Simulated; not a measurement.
Records of electronic-structure calculations.

```cif
data_gef2
_symmetry_space_group_name_H-M 'Fm-3m'
_symmetry_Int_Tables_number 225
_cell_length_a 5.4534
_cell_length_b 5.4534
_cell_length_c 5.4534
_cell_angle_alpha 90.000
_cell_angle_beta 90.000
_cell_angle_gamma 90.000
_cell_volume 162.18
loop_
_atom_site_label
_atom_site_type_symbol
_atom_site_symmetry_multiplicity
_atom_site_Wyckoff_symbol
_atom_site_fract_x
_atom_site_fract_y
_atom_site_fract_z
_atom_site_occupancy
Ge1 Ge 4 a 0.00000 0.00000 0.00000 1
F1 F 8 c 0.25000 0.75000 0.75000 1
_calc_subject 'Lattice dynamics of GeF2 (model cell, started as fluorite)'
_calc_method 'DFT PBEsol, scalar-relativistic, plane waves, PAW'
_calc_program 'unnamed code'
_calc_settings_of_one_run 'cutoff 420 eV, 8×8×8 k-mesh, 4×4×4 q-mesh, fixed occupations'
_calc_cost '5 runs, 3.5 min in all on 4 threads of Arm Neoverse V1, shared host (the runs of this entry)'
_calc_notes 'The structure was built from a prototype and need not be the compound’s stable phase. The program’s warnings: phonon interpolation lacks quadrupole term and vibrations at or below zero. The program warns that the interpolation holds no quadrupole term, so branches close to Γ can be off in this crystal. The starting cell was built on a prototype and not taken from a measurement, so the phase need not exist. With the macroscopic field of the longitudinal modes the top of the zone-centre spectrum lies at 376 cm⁻¹, against 261 cm⁻¹ without it. These are harmonic frequencies at zero temperature: anharmonic shifts, linewidths and thermal expansion are left out.'
_calc_space_group_after_relaxation_within_0p01_a 'Fm-3m'
_calc_volume_per_atom '13.5 Å³'
_calc_gap_on_the_k_mesh '3.71 eV'
_calc_highest_optical_mode_at_the_zone_centre_no_lo_to_term '261 cm⁻¹'
_calc_top_of_the_zone_centre_spectrum_with_the_field '376 cm⁻¹'
_calc_lowest_optical_zone_centre_mode '-113 cm⁻¹'
_calc_mean_high_frequency_dielectric_constant '3.90'
_calc_largest_born_charge_third_of_the_trace '3.51 e'
_calc_lowest_mode_on_the_q_mesh_acoustic_modes_at_gamma_apart '-132 cm⁻¹'
_calc_highest_frequency_on_the_path_or_at_a_solved_wavevector '376 cm⁻¹'
_calc_imaginary_modes_on_the_4x4x4_q_mesh 'yes'
```

[Logs are printed without paths, hosts, clocks, repeated set-up lines and the standing remarks that a program may print on its own settings, such as how far it seeks lower states.]

[Hosts, paths, dates, database ids (printed as entryN), source tags and the programs' standing remarks are cut or masked in the printed files.]
